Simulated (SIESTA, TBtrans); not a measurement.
**Transport through biphenyldithiolate between adatoms on two Pt(111) faces, 3 x 3 cell, first of a series**

How does the conductance change along a series of junctions, the first being biphenyldithiolate between adatoms on two Pt(111) faces, 3 x 3 cell? The current runs along the third cell vector; the first and last atoms are layers of the leads.

Main program and level: SIESTA 5.4.2 and TBtrans 5.4.2; PBEsol, numerical atomic orbitals (SZP), PseudoDojo norm-conserving files converted to PSML; Green functions with half-infinite leads, in the first sound run; inputs show where later runs differ.

Most raw output is cut from this account.

### Step 1. The structure

The cell holds 96 atoms: 74 Pt, 2 S, 12 C and 8 H. Cell: a = 8.422 Å, b = 8.422 Å, c = 33.792 Å, α = 90.0°, β = 90.0°, γ = 60.0°. Regions: left electrode layer, 27 atoms (27 Pt); scattering region, 42 atoms (20 Pt, 2 S, 12 C and 8 H); right electrode layer, 27 atoms (27 Pt). The structure's axis is c.

### Step 2. One principal layer of the lead

First the electrode alone: a periodic run of one principal layer, saved for the self-energies. Its Fermi level is the reference for all that follows.

The input, ELEC.fdf:

```
SystemLabel ELEC
NumberOfAtoms 27
NumberOfSpecies 4
%block ChemicalSpeciesLabel
  1 78 Pt
  2 16 S
  3 6 C
  4 1 H
%endblock ChemicalSpeciesLabel
LatticeConstant 1.0 Ang
%block LatticeVectors
  8.421642 0.000000 0.000000
  4.210821 7.293356 0.000000
  0.000000 0.000000 6.876242
%endblock LatticeVectors
AtomicCoordinatesFormat Ang
%block AtomicCoordinatesAndAtomicSpecies
  0.000000 0.000000 1.146040 1
  1.403607 2.431119 1.146040 1
  2.807214 4.862237 1.146040 1
  2.807214 0.000000 1.146040 1
  4.210821 2.431119 1.146040 1
  5.614428 4.862237 1.146040 1
  5.614428 0.000000 1.146040 1
  7.018035 2.431119 1.146040 1
  8.421642 4.862237 1.146040 1
  1.403607 0.810373 3.438121 1
  2.807214 3.241491 3.438121 1
  4.210821 5.672610 3.438121 1
  4.210821 0.810373 3.438121 1
  5.614428 3.241491 3.438121 1
  7.018035 5.672610 3.438121 1
  7.018035 0.810373 3.438121 1
  8.421642 3.241491 3.438121 1
  9.825249 5.672610 3.438121 1
  2.807214 1.620746 5.730201 1
  4.210821 4.051864 5.730201 1
  5.614428 6.482983 5.730201 1
  5.614428 1.620746 5.730201 1
  7.018035 4.051864 5.730201 1
  8.421642 6.482983 5.730201 1
  8.421642 1.620746 5.730201 1
  9.825249 4.051864 5.730201 1
  11.228856 6.482983 5.730201 1
%endblock AtomicCoordinatesAndAtomicSpecies
XC.Functional GGA
XC.Authors PBEsol
PAO.BasisSize SZP
PAO.EnergyShift 0.01 Ry
PAO.SplitNorm 0.15
Mesh.Cutoff 300 Ry
ElectronicTemperature 300 K
Spin non-polarized
MaxSCFIterations 200
SCF.MustConverge true
SCF.DM.Tolerance 0.0001
SCF.H.Tolerance 0.001 eV
SCF.Mixer.Method Pulay
SCF.Mixer.Weight 0.05
SCF.Mixer.History 10
WriteMullikenPop 1
%block kgrid.MonkhorstPack
  4 0 0 0.0
  0 4 0 0.0
  0 0 14 0.0
%endblock kgrid.MonkhorstPack
Diag.ParallelOverK true
TS.HS.Save true
TS.DE.Save true
```

The run is started by

```
OMP_NUM_THREADS=1 mpirun -n 4 siesta ELEC.fdf > s0.lead.out
```

Run time: 84 s. Hardware: 4 MPI ranks of Arm Neoverse V2, shared host; peak memory 0.98 GiB.

This step gave:

- free energy: -95885.4168 eV
- Fermi energy: -2.299 eV
- orbitals: 351
- largest coupling past the next principal layer: 0 eV

SIESTA lists orbital radii in bohr. The longest on the lead's atoms, 6.34 bohr, is 3.36 Å, so two such orbitals overlap up to 6.71 Å; the nearest atoms of layers two apart are 9.31 Å apart. The projectors of the pseudopotentials let the Hamiltonian reach a little farther than the overlap.

The open system couples each principal layer to its neighbours alone. The stored Hamiltonian has no element past the next layer.

### Step 3. The junction at zero bias, case twist 0°

This step: PBEsol, numerical atomic orbitals (SZP), PseudoDojo norm-conserving files converted to PSML; periodic run of the junction (SIESTA 5.4.2).

The junction runs as a periodic cell, and its Hamiltonian is saved for the transmission.

The input, DEV.fdf:

```
SystemLabel DEV
NumberOfAtoms 96
NumberOfSpecies 4
%block ChemicalSpeciesLabel
  1 78 Pt
  2 16 S
  3 6 C
  4 1 H
%endblock ChemicalSpeciesLabel
LatticeConstant 1.0 Ang
%block LatticeVectors
  8.421642 0.000000 0.000000
  4.210821 7.293356 0.000000
  0.000000 0.000000 33.792075
%endblock LatticeVectors
AtomicCoordinatesFormat Ang
%block AtomicCoordinatesAndAtomicSpecies
  0.000000 0.000000 1.146040 1
  1.403607 2.431119 1.146040 1
  2.807214 4.862237 1.146040 1
  2.807214 0.000000 1.146040 1
  4.210821 2.431119 1.146040 1
  5.614428 4.862237 1.146040 1
  5.614428 0.000000 1.146040 1
  7.018035 2.431119 1.146040 1
  8.421642 4.862237 1.146040 1
  1.403607 0.810373 3.438121 1
  2.807214 3.241491 3.438121 1
  4.210821 5.672610 3.438121 1
  4.210821 0.810373 3.438121 1
  5.614428 3.241491 3.438121 1
  7.018035 5.672610 3.438121 1
  7.018035 0.810373 3.438121 1
  8.421642 3.241491 3.438121 1
  9.825249 5.672610 3.438121 1
  2.807214 1.620746 5.730201 1
  4.210821 4.051864 5.730201 1
  5.614428 6.482983 5.730201 1
  5.614428 1.620746 5.730201 1
  7.018035 4.051864 5.730201 1
  8.421642 6.482983 5.730201 1
  8.421642 1.620746 5.730201 1
  9.825249 4.051864 5.730201 1
  11.228856 6.482983 5.730201 1
  4.210821 2.431119 7.793074 1
  2.387362 2.636274 9.261154 2
  2.405264 2.631649 11.039336 3
[... 60 atom lines left out ...]
  5.614428 1.620746 32.646035 1
  7.018035 4.051864 32.646035 1
  8.421642 6.482983 32.646035 1
  8.421642 1.620746 32.646035 1
  9.825249 4.051864 32.646035 1
  11.228856 6.482983 32.646035 1
%endblock AtomicCoordinatesAndAtomicSpecies
XC.Functional GGA
XC.Authors PBEsol
PAO.BasisSize SZP
PAO.EnergyShift 0.01 Ry
PAO.SplitNorm 0.15
Mesh.Cutoff 300 Ry
ElectronicTemperature 300 K
Spin non-polarized
MaxSCFIterations 200
SCF.MustConverge true
SCF.DM.Tolerance 0.0001
SCF.H.Tolerance 0.001 eV
SCF.Mixer.Method Pulay
SCF.Mixer.Weight 0.05
SCF.Mixer.History 10
WriteMullikenPop 1
%block kgrid.MonkhorstPack
  4 0 0 0.0
  0 4 0 0.0
  0 0 2 0.0
%endblock kgrid.MonkhorstPack
%block TS.Elecs
  Left
  Right
%endblock TS.Elecs
%block TS.Elec.Left
  HS ELEC.TSHS
  chemical-potential Left
  semi-inf-direction -A3
  electrode-position 1
  bulk false
  Eta 0.0001 eV
  Out-of-core true
  tbt.Out-of-core false
%endblock TS.Elec.Left
%block TS.Elec.Right
  HS ELEC.TSHS
  chemical-potential Right
  semi-inf-direction +A3
  electrode-position end -1
  bulk false
  Eta 0.0001 eV
  Out-of-core true
  tbt.Out-of-core false
%endblock TS.Elec.Right
%block TS.ChemPots
  Left
  Right
%endblock TS.ChemPots
%block TS.ChemPot.Left
  mu V/2
  contour.eq
    begin
      C-Left
      T-Left
    end
%endblock TS.ChemPot.Left
%block TS.Contour.C-Left
  part circle
  from -120.0 eV + V/2 to -10 kT + V/2
  points 40
  method g-legendre
%endblock TS.Contour.C-Left
%block TS.Contour.T-Left
  part tail
  from prev to inf
  points 10
  method g-fermi
%endblock TS.Contour.T-Left
%block TS.ChemPot.Right
  mu -V/2
  contour.eq
    begin
      C-Right
      T-Right
    end
%endblock TS.ChemPot.Right
%block TS.Contour.C-Right
  part circle
  from -120.0 eV - V/2 to -10 kT - V/2
  points 40
  method g-legendre
%endblock TS.Contour.C-Right
%block TS.Contour.T-Right
  part tail
  from prev to inf
  points 10
  method g-fermi
%endblock TS.Contour.T-Right
TS.Elecs.Neglect.Principal true
TS.Contours.Eq.Pole 2.5 eV
%block TS.Contours.nEq
  neq
%endblock TS.Contours.nEq
%block TS.Contour.nEq.neq
  part line
  from -|V|/2 - 5 kT to |V|/2 + 5 kT
  delta 0.02 eV
  method mid-rule
%endblock TS.Contour.nEq.neq
SaveElectrostaticPotential true
DM.UseSaveDM true
SolutionMethod diagon
TS.HS.Save true
```

The run is started by

```
OMP_NUM_THREADS=1 mpirun -n 4 siesta DEV.fdf > s0.scf0.out
```

Run time: 26 min. Hardware: 4 MPI ranks; peak memory 1.6 GiB.

This step gave:

| Item | Value |
| --- | --- |
| free energy | -265439.0500 eV |
| Fermi energy | -3.713 eV |
| orbitals | 1120 |

This run is periodic; the leads' self-energies come in only at the next step. The largest force on an atom between the electrode layers is 2.6 eV/Å, so this geometry lies well off its minimum at this level.

### Step 4. T(E) at 0 V, case twist 0°

This step: PBEsol, numerical atomic orbitals (SZP), PseudoDojo norm-conserving files converted to PSML; Hamiltonian of the periodic cell between leads' self-energies (TBtrans 5.4.2).

T(E) comes from the Green function of the saved Hamiltonian with both leads attached, energy by energy.

The input, TBT.fdf:

```
TS.Voltage 0 eV
TBT.HS DEV.TSHS
%block TBT.k
  4 0 0 0.0
  0 4 0 0.0
  0 0 1 0.0
%endblock TBT.k
%block TBT.Contour.line
  from -1.02 eV to 1.02 eV
  delta 0.04 eV
  method mid-rule
%endblock TBT.Contour.line
TBT.T.Bulk true
TBT.DOS.Gf true
TBT.T.Eig 3
TBT.Elecs.Eta 0.0001 eV
%include DEV.fdf
```

The run is started by

```
OMP_NUM_THREADS=1 mpirun -n 4 tbtrans TBT.fdf > s0.tbt0.out
```

Wall time 9.3 min (4 MPI ranks); peak memory 0.43 GiB.

Numbers from this step:

```yaml
transmission_at_the_fermi_level: 0.5037
open_channels_of_the_lead: 16.23
conductance: 0.5158 G₀
thermopower: 15.71 μV/K
```

One spin. Table of transmission by energy, zero at the Fermi level:

| energy (eV) | transmission |
| --- | --- |
| -1.000 | 0.215 |
| -0.920 | 0.239 |
| -0.880 | 0.237 |
| -0.800 | 0.403 |
| -0.720 | 0.358 |
| -0.640 | 0.450 |
| -0.600 | 0.427 |
| -0.520 | 0.442 |
| -0.440 | 0.393 |
| -0.360 | 0.425 |
| -0.320 | 0.489 |
| -0.240 | 0.586 |
| -0.160 | 0.648 |
| -0.120 | 0.658 |
| -0.040 | 0.556 |
| 0.000 | 0.504 |
| 0.040 | 0.480 |
| 0.120 | 0.382 |
| 0.160 | 0.336 |
| 0.240 | 0.292 |
| 0.320 | 0.151 |
| 0.360 | 0.0968 |
| 0.440 | 0.0418 |
| 0.520 | 0.0332 |
| 0.600 | 0.0202 |
| 0.640 | 0.0158 |
| 0.720 | 0.0110 |
| 0.800 | 0.00846 |
| 0.880 | 0.00724 |
| 0.920 | 0.00685 |
| 1.000 | 0.00635 |

At the mean Fermi level; k in fractions of b1, b2. Transmission by k:

```
   k1         k2  weight       t
-0.25   6.68e-18   0.125  0.4723
    0          0  0.0625  0.5412
  0.5  -1.34e-17  0.0625  0.3927
-0.25       0.25   0.125   0.587
    0       0.25   0.125  0.3341
 0.25       0.25   0.125  0.4472
  0.5       0.25   0.125  0.9037
-0.25        0.5   0.125  0.4194
    0        0.5  0.0625  0.3245
  0.5        0.5  0.0625  0.4727
```

One spin. Open channels of the lead against energy, zero at the Fermi level:

```csv
energy (eV),open channels of the lead
-1.000,16.9
-0.920,15.7
-0.800,14.6
-0.720,13.9
-0.600,14.6
-0.520,13.9
-0.440,16.9
-0.320,17.2
-0.240,17.6
-0.160,18.5
-0.040,16.6
0.000,16.2
0.040,13.3
0.160,11.4
0.240,9.18
0.320,7.31
0.440,6.93
0.520,7.68
0.600,6.93
0.720,6.19
0.800,5.81
0.920,5.81
1.000,5.81
```

Table of eigenchannel transmission by energy, zero at the Fermi level:

```csv
energy (eV),channel 1,channel 2
-1.000,0.215,2.4e-4
-0.920,0.239,2.3e-4
-0.880,0.237,2.0e-4
-0.800,0.402,2.2e-4
-0.720,0.358,1.0e-4
-0.640,0.450,8.7e-5
-0.600,0.427,7.9e-5
-0.520,0.442,7.4e-5
-0.440,0.393,8.2e-5
-0.360,0.425,1.0e-4
-0.320,0.489,1.1e-4
-0.240,0.586,1.1e-4
-0.160,0.648,1.0e-4
-0.120,0.658,9.8e-5
-0.040,0.556,8.3e-5
0.000,0.504,8.7e-5
0.040,0.480,9.4e-5
0.120,0.382,9.7e-5
0.160,0.336,9.4e-5
0.240,0.292,9.1e-5
0.320,0.151,7.0e-5
0.360,0.0968,5.6e-5
0.440,0.0418,3.3e-5
0.520,0.0332,3.0e-5
0.600,0.0202,2.2e-5
0.640,0.0157,1.9e-5
0.720,0.0110,1.5e-5
0.800,0.00845,1.2e-5
0.880,0.00723,1.0e-5
0.920,0.00684,9.6e-6
1.000,0.00634,8.8e-6
```

The conductance is 0.516 G0. At the Fermi level one eigenchannel carries it, with T = 0.50 (means over the transverse mesh). By hand: With G0 = 2e²/h = 77.48 µS, G = 0.516 × 77.48 µS = 40.0 µS, a resistance of 25.0 kΩ a cell. Mott's formula S = −(π²k²T/3e) d ln T/dE has the factor 7.33 µV/K × eV at 300 K; T(−0.05 eV) = 0.5778 and T(+0.05 eV) = 0.4700 give a slope of -2.06 per eV and S ≈ 15.1 µV/K, against 15.7 from the full integral.

### Step 5. Self-consistent junction, 0 V, case twist 30°

This step: PBEsol, numerical atomic orbitals (SZP), PseudoDojo norm-conserving files converted to PSML; periodic run of the junction (SIESTA 5.4.2).

Changed here: twist 30°.

DEV.fdf: that of step 3 with these lines changed.

```diff
@@ -13,3 +13,3 @@
   4.210821 7.293356 0.000000
-  0.000000 0.000000 33.792075
+  0.000000 0.000000 33.825877
 %endblock LatticeVectors
@@ -45,11 +45,11 @@
   4.210821 2.431119 7.793074 1
-  2.387362 2.636274 9.261154 2
-  2.405264 2.631649 11.039336 3
+  5.924938 1.848944 9.291483 2
+  5.922756 1.979843 11.064935 3
 [... 60 atom lines left out ...]
-  5.614428 1.620746 32.646035 1
-  7.018035 4.051864 32.646035 1
-  8.421642 6.482983 32.646035 1
-  8.421642 1.620746 32.646035 1
-  9.825249 4.051864 32.646035 1
-  11.228856 6.482983 32.646035 1
+  5.614428 1.620746 32.679837 1
+  7.018035 4.051864 32.679837 1
+  8.421642 6.482983 32.679837 1
+  8.421642 1.620746 32.679837 1
+  9.825249 4.051864 32.679837 1
+  11.228856 6.482983 32.679837 1
 %endblock AtomicCoordinatesAndAtomicSpecies
```

Atom lines that are left out differ too.

The run is started by

```
OMP_NUM_THREADS=1 mpirun -n 4 siesta DEV.fdf > s1.scf0.out
```

The job ended after 25 min (4 MPI ranks; peak memory 1.6 GiB).

The largest force on an atom between the electrode layers is 2.6 eV/Å, so this geometry lies well off its minimum at this level.

### Step 6. Transmission at zero bias, case twist 30°

This step: PBEsol, numerical atomic orbitals (SZP), PseudoDojo norm-conserving files converted to PSML; Hamiltonian of the periodic cell between leads' self-energies (TBtrans 5.4.2).

TBT.fdf is that of step 4.

The run is started by

```
OMP_NUM_THREADS=1 mpirun -n 4 tbtrans TBT.fdf > s1.tbt0.out
```

Elapsed: 9.2 min, on 4 MPI ranks; peak memory 0.43 GiB.

One spin. The transmission by energy, zero at the Fermi level:

```csv
energy (eV),transmission
-1.000,0.219
-0.960,0.290
-0.920,0.232
-0.800,0.397
-0.720,0.467
-0.640,0.611
-0.600,0.542
-0.520,0.456
-0.440,0.360
-0.320,0.421
-0.280,0.439
-0.240,0.420
-0.160,0.379
-0.040,0.314
0.000,0.315
0.040,0.313
0.160,0.284
0.240,0.288
0.320,0.169
0.440,0.0394
0.520,0.0309
0.600,0.0178
0.720,0.00946
0.800,0.00731
0.920,0.00584
1.000,0.00534
```

The conductance is 0.317 G0, 0.61 times that of the case twist 0°. At the Fermi level one eigenchannel carries it, with T = 0.31 (means over the transverse mesh).

### Step 7. Self-consistent junction, 0 V, case twist 60°

This step: PBEsol, numerical atomic orbitals (SZP), PseudoDojo norm-conserving files converted to PSML; periodic run of the junction (SIESTA 5.4.2).

System of this step: biphenyldithiolate between adatoms on two Pt(111) faces, 3 x 3 cell. The cell holds 96 atoms: 74 Pt, 2 S, 12 C and 8 H. Its edges and angles: a = 8.422 Å, b = 8.422 Å, c = 33.916 Å, α = 90.0°, β = 90.0°, γ = 60.0°. Regions: left electrode layer, 27 atoms (27 Pt); scattering region, 42 atoms (20 Pt, 2 S, 12 C and 8 H); right electrode layer, 27 atoms (27 Pt). The structure's axis is c.

Changed here: twist 60°.

DEV.fdf: that of step 5 with these lines changed.

```diff
@@ -13,3 +13,3 @@
   4.210821 7.293356 0.000000
-  0.000000 0.000000 33.825877
+  0.000000 0.000000 33.915519
 %endblock LatticeVectors
@@ -45,11 +45,11 @@
   4.210821 2.431119 7.793074 1
-  5.924938 1.848944 9.291483 2
-  5.922756 1.979843 11.064935 3
+  5.658442 1.464175 9.371611 2
+  5.683209 1.709861 11.132660 3
 [... 60 atom lines left out ...]
-  5.614428 1.620746 32.679837 1
-  7.018035 4.051864 32.679837 1
-  8.421642 6.482983 32.679837 1
-  8.421642 1.620746 32.679837 1
-  9.825249 4.051864 32.679837 1
-  11.228856 6.482983 32.679837 1
+  5.614428 1.620746 32.769479 1
+  7.018035 4.051864 32.769479 1
+  8.421642 6.482983 32.769479 1
+  8.421642 1.620746 32.769479 1
+  9.825249 4.051864 32.769479 1
+  11.228856 6.482983 32.769479 1
 %endblock AtomicCoordinatesAndAtomicSpecies
```

Atom lines that are left out differ too.

The run is started by

```
OMP_NUM_THREADS=1 mpirun -n 4 siesta DEV.fdf > s2.scf0.out
```

Run time: 23 min. Hardware: 4 MPI ranks; peak memory 1.6 GiB.

The largest force on an atom between the electrode layers is 2.6 eV/Å, so this geometry lies well off its minimum at this level.

### Step 8. T(E) at 0 V, case twist 60°

This step: PBEsol, numerical atomic orbitals (SZP), PseudoDojo norm-conserving files converted to PSML; Hamiltonian of the periodic cell between leads' self-energies (TBtrans 5.4.2).

TBT.fdf is that of step 6.

The run is started by

```
OMP_NUM_THREADS=1 mpirun -n 4 tbtrans TBT.fdf > s2.tbt0.out
```

Elapsed: 8.4 min, on 4 MPI ranks; peak memory 0.44 GiB.

One spin. Transmission against energy, zero at the Fermi level:

energy (eV), transmission and a bar:
```
   -1.000      0.107 #########
   -0.960      0.139 ############
   -0.920      0.103 #########
   -0.800      0.198 #################
   -0.720      0.235 #####################
   -0.640      0.339 ##############################
   -0.600      0.289 ##########################
   -0.520      0.263 #######################
   -0.440      0.190 #################
   -0.320      0.216 ###################
   -0.240      0.183 ################
   -0.160      0.148 #############
   -0.040      0.110 ##########
    0.000      0.116 ##########
    0.040      0.117 ##########
    0.160      0.119 ##########
    0.240      0.129 ###########
    0.320      0.073 ######
    0.440      0.014 #
    0.520      0.012 #
    0.600      0.007 
    0.720      0.003 
    0.800      0.003 
    0.920      0.002 
    1.000      0.002
```

The conductance is 0.116 G0, 0.23 times that of the case twist 0°. At the Fermi level one eigenchannel carries it, with T = 0.12 (means over the transverse mesh).

(Continued in part 2 of 2.)

[Logs are printed without paths, hosts, clocks, repeated set-up lines and the standing remarks that a program may print on its own settings, such as how far it seeks lower states.]

[Hosts, paths, dates, database ids (printed as entryN), source tags and the programs' standing remarks are cut or masked in the printed files.]
